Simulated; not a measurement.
**4-layer alpha-Ga2S3 ferroelectric layer (AB) in a perpendicular field**

What dipole does a perpendicular field induce in the 4-layer alpha-Ga2S3 ferroelectric layer (AB)? A positive field points along +c.

Method: plane-wave DFT, PBE-D3(BJ), built-in PAW.

## (1) The starting structure

The cell holds 20 atoms: 12 S and 8 Ga. Cell: a = 3.650 Å, b = 3.650 Å, c = 98.617 Å, α = 90.0°, β = 90.0°, γ = 120.0°. Regions: layer 1: alpha-Ga2S3 ferroelectric layer, 5 atoms (3 S and 2 Ga); layer 2: alpha-Ga2S3 ferroelectric layer, 5 atoms (3 S and 2 Ga); layer 3: alpha-Ga2S3 ferroelectric layer, 5 atoms (3 S and 2 Ga); layer 4: alpha-Ga2S3 ferroelectric layer, 5 atoms (3 S and 2 Ga). Vacuum lies along c.

## (2) Relaxation

The starting cell is a guess, so the in-plane lattice and the atoms are relaxed first, with the slab cut off from its images along the normal.

The input, input.yaml:

```yaml
crystal:
  lattice:
    - [3.65, 0.0, 0.0]
    - [-1.825, 3.1609927238, 0.0]
    - [0.0, 0.0, 98.6171419488]
  atoms:
    - { symbol: S, position: [0.0, 0.0, 0.3285432873] }
    - { symbol: Ga, position: [0.3333333333, 0.6666666667, 0.3399764378] }
    - { symbol: S, position: [0.3333333333, 0.6666666667, 0.3629947483] }
    - { symbol: Ga, position: [0.6666666667, 0.3333333333, 0.3787808565] }
    - { symbol: S, position: [0.0, 0.0, 0.3914561376] }
    - { symbol: S, position: [0.6666666667, 0.3333333333, 0.4218768124] }
    - { symbol: Ga, position: [0.0, 0.0, 0.4333099628] }
    - { symbol: S, position: [0.0, 0.0, 0.4563282733] }
    - { symbol: Ga, position: [0.3333333333, 0.6666666667, 0.4721143815] }
    - { symbol: S, position: [0.6666666667, 0.3333333333, 0.4847896626] }
    - { symbol: S, position: [0.0, 0.0, 0.5152103374] }
    - { symbol: Ga, position: [0.3333333333, 0.6666666667, 0.5266434878] }
    - { symbol: S, position: [0.3333333333, 0.6666666667, 0.5496617983] }
    - { symbol: Ga, position: [0.6666666667, 0.3333333333, 0.5654479065] }
    - { symbol: S, position: [0.0, 0.0, 0.5781231876] }
    - { symbol: S, position: [0.6666666667, 0.3333333333, 0.6085438624] }
    - { symbol: Ga, position: [0.0, 0.0, 0.6199770128] }
    - { symbol: S, position: [0.0, 0.0, 0.6429953234] }
    - { symbol: Ga, position: [0.3333333333, 0.6666666667, 0.6587814315] }
    - { symbol: S, position: [0.6666666667, 0.3333333333, 0.6714567127] }
  periodic: [true, true, false]
kpoints:
  mp_grid: { grid: [12, 12, 1] }
hamiltonian:
  xc: pbe
  dispersion: d3bj
scf:
  occupations: { method: fermi_dirac, width: 0.05 }
  convergence: { dr2_threshold: 1.0e-09 }
relax:
  f_tol: 0.004
  max_steps: 90
  cell: {}
output:
  write_potential: true
  write_density: true
  volumetric_format: npy
```

Run with:

```sh
$ dft run input.yaml --threads 4 --pin off --max-ram 16384MiB --backend cpu --events-out ev --progress --plain --runs-dir out
```

Numbers of over 12 decimals in the logs are rounded to 6 here.

Log:

```text
Warning: relax.cell: scf.convergence.dr2_threshold = 1e-9 eV is looser than the 1.04169817339e-10 eV advised for a relaxation that steers and ends on the stress (1e-10 eV for each atom of the cell: 20, times the square of relax.cell.stress_2d_tol = 0.05 N/m over 43.8 Å (the atoms' height at the walk's start and 5 Å past either face), 1.141e-2 GPa, over a crystal's default 0.05). What an SCF threshold leaves in a stress goes as its square root, and in the free energy as the threshold itself, and one threshold admits the most on a small cell: [figures from the program's tests cut] Set scf.convergence.dr2_threshold to 1.04169817339e-10 eV or tighter. [rest of the remark cut]
Engine: dft, aarch64-unknown-linux-gnu
Pseudopotentials: kind: paw
Pseudopotential: S, paw, valence charge 6, recommended cutoff 420 eV (normal), S.paw
Pseudopotential: Ga, paw, valence charge 13, recommended cutoff 420 eV (normal), Ga.paw
Functional definition: PBE
  parameter kappa = 0.804
  parameter beta = 0.066725
  exchange = pbe_x(kappa = kappa, mu = beta*pi^2/3)
  correlation = pbe_c(beta = beta)
Crystal: 20 atoms, lattice volume = 1137.807 Å³
Basis set: ecut = 420 eV, 21881 PW (Γ), exchange–correlation on 50×50×1350 points (8 copies of the dense FFT grid, shifted against one another)
Bands: 108, of which v1, the nominal top of the filled ones, is band 88 counted from 1 (87 counted from 0)
Symmetry: 6 space group operations
Space group: P3m1 (ITA 156), of the structure as read, at distance tolerance 1.0e-4 Å
k-points: 19 of 144 (time reversal used)
Non-local potential: S, projectors of the file, l = 0: 2, l = 1: 2, l = 2: 2
Non-local potential: Ga, projectors of the file, l = 0: 2, l = 1: 2, l = 2: 3, l = 3: 1
PAW form: soft (Blöchl's): semilocal exchange-correlation on the pseudo side does not see the compensation charge
PAW one-centre angular grid: S, 110 points (default); XC on 64 Gauss nodes
PAW one-centre angular grid: Ga, 590 points (default); XC on 64 Gauss nodes
Initial density: superposition of atomic densities (neutral atoms: chi_scale 0, normalization atom), corrected by the library's trained network
Initial wavefunctions: pseudopotential atomic-orbital guess
Functional: x = pbe(κ = 0.804, μ = 0.219515), c = pbe(β = 0.066725)
SCF iter   1: F=—  HF=-41106.021602 eV  |F-HF|=—  |Δ(HF+E_count)|=         —  Δρ=1.34e-3  dr2=1.86e0  ethr=1.77e-3  ⟨swp⟩=8.8  Hψ=10996  notcnv=0  defer=94
preconditioner: auto → Resta (q_TF=auto, 1.999 Å⁻¹)  ε∞=2.2  [insulator: Δε(μ)=0.591 eV  Ē_g=13.478 eV  σ=0.050 eV  W_gap=0.99  n_scr=104 (ndim 8)  ℏωp=14.6 eV  f_vac=0.623  D(μ)=0.01/eV (n_scr^D=0)  ε∞_Penn≈2.2  vacuum switching on, ρ_ref=1.3e-2 e/Å³]
SCF iter   2: F=—  HF=-41135.657888 eV  |F-HF|=—  |Δ(HF+E_count)|=    2.96e1  Δρ=5.57e-2  dr2=1.91e4  ethr=1.06e-3  ⟨swp⟩=8.5  Hψ=4049  notcnv=0  defer=212  recentre
preconditioner: auto → LDOS  [metal: Δε(μ)=0.014 eV  Ē_g=12.936 eV  σ=0.050 eV  W_gap=0.07  n_scr=104 (ndim 8)  ℏωp=14.6 eV  f_vac=0.623  D(μ)=10.40/eV (n_scr^D=40)  β→1.0]
SCF iter   3: F=—  HF=-41105.996823 eV  |F-HF|=—  |Δ(HF+E_count)|=    2.97e1  Δρ=7.37e-4  dr2=1.58e0  ethr=1.06e-3  ⟨swp⟩=4.4  Hψ=3394  notcnv=0  defer=105
SCF iter   4: F=—  HF=-41105.989049 eV  |F-HF|=—  |Δ(HF+E_count)|=   7.77e-3  Δρ=6.86e-4  dr2=1.42e0  ethr=8.97e-4  ⟨swp⟩=1.7  Hψ=2481  notcnv=0  defer=120
SCF iter   5: F=—  HF=-41105.989070 eV  |F-HF|=—  |Δ(HF+E_count)|=   2.17e-5  Δρ=5.26e-4  dr2=1.46e0  ethr=8.07e-4  ⟨swp⟩=1.8  Hψ=2382  notcnv=0  defer=112
SCF iter   6: F=—  HF=-41105.979651 eV  |F-HF|=—  |Δ(HF+E_count)|=   9.42e-3  Δρ=4.90e-4  dr2=1.39e0  ethr=8.07e-4  ⟨swp⟩=1.9  Hψ=2054  notcnv=0  defer=111
SCF iter   7: F=—  HF=-41105.969896 eV  |F-HF|=—  |Δ(HF+E_count)|=   9.76e-3  Δρ=4.63e-4  dr2=1.33e0  ethr=7.88e-4  ⟨swp⟩=1.7  Hψ=2180  notcnv=0  defer=112
SCF iter   8: F=—  HF=-41105.962231 eV  |F-HF|=—  |Δ(HF+E_count)|=   7.66e-3  Δρ=4.54e-4  dr2=1.28e0  ethr=7.53e-4  ⟨swp⟩=1.6  Hψ=2132  notcnv=0  defer=118
SCF iter   9: F=—  HF=-41105.957826 eV  |F-HF|=—  |Δ(HF+E_count)|=   4.40e-3  Δρ=4.47e-4  dr2=1.24e0  ethr=7.25e-4  ⟨swp⟩=1.5  Hψ=2139  notcnv=0  defer=123
SCF iter  10: F=—  HF=-41105.923882 eV  |F-HF|=—  |Δ(HF+E_count)|=   3.39e-2  Δρ=4.51e-4  dr2=9.93e-1  ethr=7.07e-4  ⟨swp⟩=1.7  Hψ=1971  notcnv=0  defer=123
SCF iter  11: F=—  HF=-41105.875486 eV  |F-HF|=—  |Δ(HF+E_count)|=   4.84e-2  Δρ=6.13e-4  dr2=6.22e-1  ethr=5.64e-4  ⟨swp⟩=2.4  Hψ=2694  notcnv=0  defer=174
SCF iter  12: F=—  HF=-41105.888356 eV  |F-HF|=—  |Δ(HF+E_count)|=   1.29e-2  Δρ=2.45e-3  dr2=1.47e1  ethr=3.53e-4  ⟨swp⟩=2.6  Hψ=2580  notcnv=0  defer=190  recentre
SCF iter  13: F=—  HF=-41105.864833 eV  |F-HF|=—  |Δ(HF+E_count)|=   2.35e-2  Δρ=4.67e-4  dr2=5.87e-1  ethr=3.53e-4  ⟨swp⟩=1.8  Hψ=2453  notcnv=0  defer=181
SCF iter  14: F=—  HF=-41105.836896 eV  |F-HF|=—  |Δ(HF+E_count)|=   2.79e-2  Δρ=3.22e-4  dr2=9.35e-2  ethr=3.33e-4  ⟨swp⟩=2.4  Hψ=2484  notcnv=0  defer=183
SCF iter  15: F=—  HF=-41105.838689 eV  |F-HF|=—  |Δ(HF+E_count)|=   1.79e-3  Δρ=4.27e-4  dr2=4.34e-1  ethr=5.31e-5  ⟨swp⟩=1.8  Hψ=2419  notcnv=0  defer=185  recentre
SCF iter  16: F=—  HF=-41105.847547 eV  |F-HF|=—  |Δ(HF+E_count)|=   8.86e-3  Δρ=3.91e-4  dr2=4.27e-1  ethr=5.31e-5  ⟨swp⟩=1.6  Hψ=1932  notcnv=0  defer=185
SCF iter  17: F=—  HF=-41105.841539 eV  |F-HF|=—  |Δ(HF+E_count)|=   6.01e-3  Δρ=3.20e-4  dr2=3.19e-1  ethr=5.31e-5  ⟨swp⟩=1.6  Hψ=2405  notcnv=0  defer=179
SCF iter  18: F=—  HF=-41105.846972 eV  |F-HF|=—  |Δ(HF+E_count)|=   5.43e-3  Δρ=3.80e-4  dr2=4.40e-1  ethr=5.31e-5  ⟨swp⟩=1.3  Hψ=1892  notcnv=0  defer=179
SCF iter  19: F=—  HF=-41105.838138 eV  |F-HF|=—  |Δ(HF+E_count)|=   8.83e-3  Δρ=2.40e-4  dr2=1.64e-1  ethr=5.31e-5  ⟨swp⟩=1.3  Hψ=1916  notcnv=0  defer=179
SCF iter  20: F=—  HF=-41105.836805 eV  |F-HF|=—  |Δ(HF+E_count)|=   1.33e-3  Δρ=1.48e-4  dr2=6.05e-2  ethr=5.31e-5  ⟨swp⟩=1.3  Hψ=2467  notcnv=0  defer=180
SCF iter  21: F=—  HF=-41105.837039 eV  |F-HF|=—  |Δ(HF+E_count)|=   2.34e-4  Δρ=2.04e-4  dr2=1.30e-1  ethr=3.44e-5  ⟨swp⟩=1.4  Hψ=2028  notcnv=0  defer=180
SCF iter  22: F=—  HF=-41105.836203 eV  |F-HF|=—  |Δ(HF+E_count)|=   8.36e-4  Δρ=2.91e-5  dr2=1.51e-3  ethr=3.44e-5  ⟨swp⟩=1.2  Hψ=1861  notcnv=0  defer=180
SCF iter  23: F=—  HF=-41105.836187 eV  |F-HF|=—  |Δ(HF+E_count)|=   1.56e-5  Δρ=3.73e-5  dr2=3.66e-3  ethr=8.57e-7  ⟨swp⟩=1.5  Hψ=2322  notcnv=0  defer=180
SCF iter  24: F=—  HF=-41105.836174 eV  |F-HF|=—  |Δ(HF+E_count)|=   1.25e-5  Δρ=2.57e-5  dr2=2.09e-3  ethr=8.57e-7  ⟨swp⟩=1.1  Hψ=1853  notcnv=0  defer=180
[...]
SCF iter   3: F=—  HF=-41106.435169 eV  |F-HF|=—  |Δ(HF+E_count)|=   9.16e-7  Δρ=7.38e-6  dr2=8.71e-7  ethr=5.82e-10  ⟨swp⟩=2.0  Hψ=3727  notcnv=0
SCF iter   4: F=—  HF=-41106.435168 eV  |F-HF|=—  |Δ(HF+E_count)|=   3.62e-7  Δρ=3.29e-6  dr2=9.31e-7  ethr=4.95e-10  ⟨swp⟩=2.8  Hψ=4085  notcnv=0
SCF iter   5: F=—  HF=-41106.435168 eV  |F-HF|=—  |Δ(HF+E_count)|=   1.51e-7  Δρ=7.13e-7  dr2=5.52e-8  ethr=4.95e-10  ⟨swp⟩=3.2  Hψ=3967  notcnv=0
SCF iter   6: F=—  HF=-41106.435168 eV  |F-HF|=—  |Δ(HF+E_count)|=   1.46e-9  Δρ=4.71e-7  dr2=2.78e-8  ethr=3.14e-11  ⟨swp⟩=2.9  Hψ=3856  notcnv=0
SCF iter   7: F=—  HF=-41106.435168 eV  |F-HF|=—  |Δ(HF+E_count)|=  9.31e-10  Δρ=1.48e-7  dr2=3.60e-9  ethr=1.58e-11  ⟨swp⟩=2.5  Hψ=2897  notcnv=0
iter 8 met the thresholds in force, and the SCF goes on: an eigenvalue changes by 2.42 meV, over its tolerance of 1.31 meV (output.eigenvalues, Limitations)
SCF iter   8: F=-41106.435168 eV  HF=-41106.435168 eV  |F-HF|=5.81e-9  |Δ(HF+E_count)|=   1.40e-9  Δρ=6.41e-8  dr2=5.06e-10  ethr=1.00e-12  ⟨swp⟩=15.4  Hψ=18697  notcnv=0
iter 9 met the thresholds in force, and the SCF goes on: an eigenvalue changes by 1.15 meV, over its tolerance of 1.09 meV (output.eigenvalues, Limitations)
SCF iter   9: F=-41106.435168 eV  HF=-41106.435168 eV  |F-HF|=3.26e-9  |Δ(HF+E_count)|=   3.01e-9  Δρ=2.79e-8  dr2=5.01e-11  ethr=1.00e-12  ⟨swp⟩=7.9  Hψ=12699  notcnv=0
Mixer restart at iter 9: flushing history
SCF iter  10: F=-41106.435168 eV  HF=-41106.435168 eV  |F-HF|=5.13e-7  |Δ(HF+E_count)|=   3.23e-9  Δρ=4.11e-7  dr2=5.18e-7  ethr=1.00e-12  ⟨swp⟩=2.0  Hψ=2346  notcnv=0  κ⁻¹=1.0e0(r=1)
SCF iter  11: F=-41106.435168 eV  HF=-41106.435168 eV  |F-HF|=1.39e-9  |Δ(HF+E_count)|=   1.78e-9  Δρ=5.55e-8  dr2=5.42e-10  ethr=1.00e-12  ⟨swp⟩=8.5  Hψ=12649  notcnv=0
SCF 10 converged in 11 iterations: F = -41106.435168 eV  dr2 = 5.42e-10
relax step  10: F+E_penalty+E_count = -41106.43516810 eV  Δ(F+E_penalty+E_count) = +2.153e-3 eV  max|allowed force component| = 6.725e-4 eV/Å  Δτ_max = 0.0000 Å  P = +0.007 N/m  Ω = 1108.876 Å³  fix = [c, alpha, beta]  reactions: c +0.000 N/m  stress off target by 6.72e-3 N/m on what of the cell is left free  SCF on the basis re-selected at this cell (its energy is not comparable with the rows above)  (11 SCF iters)
basis re-selected at this cell: Δ(F+E_penalty+E_count) = +2.153e-3 eV, ΔP = +0.007 N/m vs the last step (what re-selecting the basis moved, of the pressure what is left beyond the Pulay correction that the steps carried, after the strain that the cell walked since its last selection, with what the two solves' SCF thresholds leave and, on support functions, any second-order correction that the steps lacked; it is no m [...]
WARN: The output density's exchange-correlation potential varies sharply where the density is thin. Do not read a vacuum level from v_tot or v_xc, or from such a field of the output density. On a cell that repeats whose density bears no net charge and no dipole along the vacuum's axis use v_es (v_loc + v_h of the components); under efield.dipole_correction with no amplitude use v_es + v_field, which holds any externa [...]
SCF converged after 11 iterations
an eigenvalue changed by more than its tolerance at an iteration that met the thresholds in force, so the SCF went on 2 times, its first undamped step at iteration 9: the last check found none over its tolerance
Free energy (F): -41106.435168 eV
Harris-Foulkes:  -41106.435168 eV  (|F-HF|=1.39e-9)
Internal energy: -41106.425109 eV  (E = F + TS)
E sigma→0 (E₀):  -41106.430138 eV
Entropy (-TS):   -0.010060 eV (-0.503 meV/atom)
Fermi energy:    -5.175917 eV
--- Per-component energies (eV) ---
  E_band       = -2742.211783
  E_kinetic    = 2206.712866
  E_local      = -3218982.378269  (includes V_loc(G=0)·N_el)
  E_nonlocal   = 3764.756440
  E_hartree    = 1607586.255191
  E_xc         = -1711.546654
  E_vxc        = -1505.845978  (∫ρ·V_xc dr)
  E_paw        = -23143.010464  (= ΣΔE_a)
  E_vpaw       = -3397.971562  (= ΣTr[D̂ρ^β])
  E_aug_tail   = -0.000848  (compensation charges beyond the density's cutoff)
  E_ewald      = 1589178.440999
  E_disp       = -5.654370  (pairwise vdW)
  E_smearing   = -0.010060  (= −TS)
  E_closure    = 0.000000  (closes the sum)
  Σ components = -41106.435168   (vs F -41106.435168, Δ=0.00e0)
--- Forces (eV/Å), atoms counted from 1 ---
  atom   1  S      0.00000000     0.00000000     0.00024729
  atom   2  Ga    -0.00000000    -0.00000000    -0.00020887
  atom   3  S      0.00000000     0.00000000    -0.00004951
  atom   4  Ga     0.00000000     0.00000000    -0.00013295
  atom   5  S     -0.00000000    -0.00000000     0.00009602
  atom   6  S      0.00000000     0.00000000     0.00028656
  atom   7  Ga    -0.00000000    -0.00000000    -0.00021368
  atom   8  S      0.00000000     0.00000000    -0.00067245
  atom   9  Ga     0.00000000    -0.00000000     0.00055842
  atom  10  S     -0.00000000    -0.00000000     0.00006289
  atom  11  S      0.00000000     0.00000000     0.00043401
  atom  12  Ga    -0.00000000    -0.00000000    -0.00040727
  atom  13  S      0.00000000     0.00000000    -0.00022466
  atom  14  Ga     0.00000000     0.00000000    -0.00001416
  atom  15  S     -0.00000000    -0.00000000     0.00018991
  atom  16  S      0.00000000     0.00000000     0.00031214
  atom  17  Ga    -0.00000000    -0.00000000    -0.00046737
  atom  18  S      0.00000000     0.00000000     0.00041673
  atom  19  Ga     0.00000000    -0.00000000    -0.00013558
  atom  20  S     -0.00000000    -0.00000000    -0.00007547
  max |Σ_I F_I| component: 2.03e-6 eV/Å
--- 2D stress c σ (N/m, compression-positive) ---
        0.006721      -0.000000      -0.000000
       -0.000000       0.006721      -0.000000
       -0.000000      -0.000000       0.000000
  P = ½ c Tr σ = 0.0067 N/m
--- Band table (eV; the first three rows and the last of 19) ---
  k-point 0: bands = [... 84 lower, -5.5395, -5.5395, -5.4245, -5.4245, -5.1702, -4.4591, -3.8749, -3.7130, ... 16 higher]
  k-point 1: bands = [... 84 lower, -5.8580, -5.8342, -5.5948, -5.2726, -4.7797, -4.0707, -3.4958, -3.4376, ... 16 higher]
  k-point 2: bands = [... 84 lower, -6.1397, -5.9991, -5.8066, -5.2295, -4.2830, -3.6129, -3.4496, -3.0416, ... 16 higher]
  k-point 18: bands = [... 84 lower, -7.1308, -6.8791, -6.2549, -5.6355, -4.4215, -3.8821, -3.6435, -3.1532, ... 16 higher]
  the weakly bound empty levels are not read free of the cell's end (no_gap_told)
--- Relaxed structure (9 steps of the walk, 9 accepted, 1 SCFs on fresh bases) ---
  F+E_penalty+E_count = -41106.43516810 eV   max|allowed force component| = 6.725e-4 eV/Å   (the final SCF, on the basis selected at the relaxed cell)
  cell:  # Å, volume = 1108.8757 Å³
    - [3.603296, -3.4568072910348263e-18, 0]
    - [-1.801648, 3.120546, 0]
    - [0, 0, 98.6171419488]
  atoms:
    - { symbol: S, position: [0, 0, 0.333632] }
    - { symbol: Ga, position: [0.333333, 0.666667, 0.344351] }
    - { symbol: S, position: [0.333333, 0.666667, 0.366724] }
    - { symbol: Ga, position: [0.666667, 0.333333, 0.382148] }
    - { symbol: S, position: [0, 0, 0.393856] }
    - { symbol: S, position: [0.666667, 0.333333, 0.424786] }
    - { symbol: Ga, position: [0, 0, 0.435352] }
    - { symbol: S, position: [0, 0, 0.457790] }
    - { symbol: Ga, position: [0.333333, 0.666667, 0.473113] }
    - { symbol: S, position: [0.666667, 0.333333, 0.484853] }
    - { symbol: S, position: [0, 0, 0.515096] }
    - { symbol: Ga, position: [0.333333, 0.666667, 0.525663] }
    - { symbol: S, position: [0.333333, 0.666667, 0.548102] }
    - { symbol: Ga, position: [0.666667, 0.333333, 0.563419] }
    - { symbol: S, position: [0, 0, 0.575159] }
    - { symbol: S, position: [0.666667, 0.333333, 0.606129] }
    - { symbol: Ga, position: [0, 0, 0.616697] }
    - { symbol: S, position: [0, 0, 0.639143] }
    - { symbol: Ga, position: [0.333333, 0.666667, 0.654634] }
    - { symbol: S, position: [0.666667, 0.333333, 0.666364] }
```

It took 19 min on 4 threads of Arm Neoverse V2, shared host; peak memory 3.7 GiB.

Step by step:

| step | energy less that of the first step (eV) | largest force component (eV/Å) | volume (Å³) |
| --- | --- | --- | --- |
| 1 | 0.0000 | 1.0010 | 1137.81 |
| 2 | -0.4469 | 0.5558 | 1136.11 |
| 3 | -0.5810 | 0.1358 | 1113.04 |
| 4 | -0.5948 | 0.0537 | 1106.10 |
| 5 | -0.5990 | 0.0408 | 1105.80 |
| 6 | -0.6007 | 0.0310 | 1107.75 |
| 7 | -0.6008 | 0.0154 | 1108.73 |
| 8 | -0.6008 | 0.0051 | 1108.93 |
| 9 | -0.6008 | 0.0007 | 1108.88 |
| 10* | -0.5987 | 0.0007 | 1108.88 |

Relaxation steps marked * repeat the geometry before them on a plane-wave basis chosen anew for their cell, so energy and pressure can jump there.

Forces are held to the 6 operations that the run works with; a distortion that breaks them can't arise in this run.

| cell as run | before | after | change |
| --- | --- | --- | --- |
| a (Å) | 3.650 | 3.603 | -1.3 % |
| b (Å) | 3.650 | 3.603 | -1.3 % |

The atoms that moved most (Å, along periodic axes as changes of fractional coordinates times the final cell, across vacuum about the mean position):

| atom | dx | dy | dz | length |
| --- | --- | --- | --- | --- |
| S20 | 0.000 | 0.000 | -0.502 | 0.502 |
| S1 | 0.000 | 0.000 | 0.502 | 0.502 |
| Ga2 | 0.000 | 0.000 | 0.431 | 0.431 |
| Ga19 | 0.000 | 0.000 | -0.409 | 0.409 |
| S18 | 0.000 | 0.000 | -0.380 | 0.380 |
| S3 | 0.000 | 0.000 | 0.368 | 0.368 |
| Ga4 | 0.000 | 0.000 | 0.332 | 0.332 |
| Ga17 | 0.000 | 0.000 | -0.323 | 0.323 |

Numbers from this step:

```yaml
energy_at_zero_smearing: -41106.4301 eV
```

The lattice constant a goes from 3.650 to 3.603 Å.

(Part 1 of 2 ends here.)

[Logs are printed without paths, hosts, clocks, repeated set-up lines and the standing remarks that a program may print on its own settings, such as how far it seeks lower states.]

[Hosts, paths, dates, database ids (printed as entryN), source tags and the programs' standing remarks are cut or masked in the printed files.]

[Maps of the electrostatic potential energy from the program leave out the sawtooth potential of an applied field or a dipole correction, so their vacuum need not be flat; planar profiles and work functions include it.]
